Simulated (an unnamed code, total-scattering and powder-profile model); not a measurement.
## What does this PDF say?

The sample is crystalline MgGaSi. G(r) = 4πr[ρ(r) − ρ₀] is calculated in real space: each pair gives a Gaussian of variance (Ui + Uj)(1 − δ₂/r² + Qbroad²r²) and weight bi bj/⟨b⟩², damped by exp(−(Qdamp r)²/2) and cut at Qmax. Settings: neutron weights, Uiso Ga 0.0069, Si 0.0114, Mg 0.0109 Å², Qmax 25 Å⁻¹, Qdamp 0.01 Å⁻¹, Qbroad 0.01 Å⁻¹, δ₂ 0 Å², r up to 15.0 Å.

r in Å, G in Å⁻²: 0.90 -0.6, 1.00 -0.6, 1.10 -0.7, 1.20 -0.8, 1.30 -0.8, 1.40 -0.9, 1.50 -1.0, 1.60 -1.0, 1.70 -1.1, 1.80 -1.1, 1.90 -1.2, 2.00 -1.2, 2.10 -1.1, 2.20 -0.4, 2.30 0.5, 2.40 0.8, 2.50 0.0, 2.60 -1.0, 2.70 -1.5, 2.80 -1.2, 2.90 0.5, 3.00 3.4, 3.10 5.2, 3.20 3.8, 3.30 0.7, 3.40 -1.4, 3.50 -2.1, 3.60 -2.3, 3.70 -2.2, 3.80 -1.7, 3.90 -0.2, 4.00 2.1, 4.10 3.2, 4.20 1.7, 4.30 -0.8, 4.40 -1.9, 4.50 -1.4, 4.60 -0.1, 4.70 0.4, 4.80 -0.4, 4.90 -1.2, 5.00 -0.7, 5.10 0.7, 5.20 0.9, 5.30 -0.7, 5.40 -2.2, 5.50 -2.2, 5.60 0.0, 5.70 2.6, 5.80 2.5, 5.90 -0.3, 6.00 -2.1, 6.10 -1.7, 6.20 0.0, 6.30 1.7, 6.40 3.4, 6.50 5.1, 6.60 4.9, 6.70 1.9, 6.80 -1.5, 6.90 -3.1, 7.00 -2.8, 7.10 -1.8, 7.20 -1.7, 7.30 -1.8, 7.40 -1.1, 7.50 -0.4, 7.60 -0.4, 7.70 -1.4, 7.80 -2.7, 7.90 -3.2, 8.00 -1.9, 8.10 0.8, 8.20 2.7, 8.30 1.5, 8.40 -0.7, 8.50 -0.6, 8.60 1.9, 8.70 4.6, 8.80 5.1, 8.90 3.9, 9.00 3.0, 9.10 2.3, 9.20 0.9, 9.30 -0.6, 9.40 -1.4, 9.50 -1.9, 9.60 -2.5, 9.70 -3.1, 9.80 -4.0, 9.90 -5.0, 10.00 -4.8, 10.10 -3.2, 10.20 -0.5, 10.30 2.0, 10.40 3.7, 10.50 4.2, 10.60 3.1, 10.70 1.6, 10.80 0.4, 10.90 -0.2, 11.00 -0.5, 11.10 -0.8, 11.20 -1.5, 11.30 -2.3, 11.40 -1.3, 11.50 1.7, 11.60 3.9, 11.70 3.8, 11.80 2.9

Q: Which pairs make the first peaks, at what distances and how many?

| maximum (Å) | G (Å⁻²) | heaviest pairs near it |
| --- | --- | --- |
| 2.37 | 0.9 | Ga–Si 2.379 Å, 3 per Ga on average |
| 3.11 | 5.2 | Ga–Mg 3.110 Å, 6 per Ga on average; Si–Mg 3.110 Å, 6 per Si on average |
| 4.09 | 3.2 | Ga–Ga 4.006 to 4.120 Å, 8 per Ga on average; Mg–Mg 4.006 to 4.120 Å, 8 per Mg on average; Si–Si 4.120 Å, 6 per Si on average |

Weights bi bj/⟨b⟩² an atom pair: Ga–Ga 1.69, Ga–Si 0.96, Ga–Mg 1.25, Si–Si 0.55, Si–Mg 0.71, Mg–Mg 0.92.

Below the shortest distance G follows −4πρ₀r with ρ₀ = 0.0510 Å⁻³, a slope of -0.640 Å⁻³. The cut at Qmax adds ripples of period 2π/Qmax = 0.25 Å.

The structure:

Cell: a = 4.1197 Å, b = 4.1197 Å, c = 4.0059 Å, α = 90.00°, β = 90.00°, γ = 120.00°. All sites:

```
atom    x    y    z
  Ga  1/3  2/3  1/2
  Si  2/3  1/3  1/2
  Mg    0    0    0
```

A made-up structure: cell and coordinates come from a PBE relaxation of a made-up starting structure.

Measured cost: 9.6 s on 4 threads of Arm Neoverse V2, shared host (unnamed code, cell relaxation, PBE, MgGaSi, 3 atoms, k-mesh 8×8×7, cutoff 420 eV).

[Logs are printed without paths, hosts, clocks, repeated set-up lines and the standing remarks that a program may print on its own settings, such as how far it seeks lower states.]

[A formula made up here can match a known compound.]
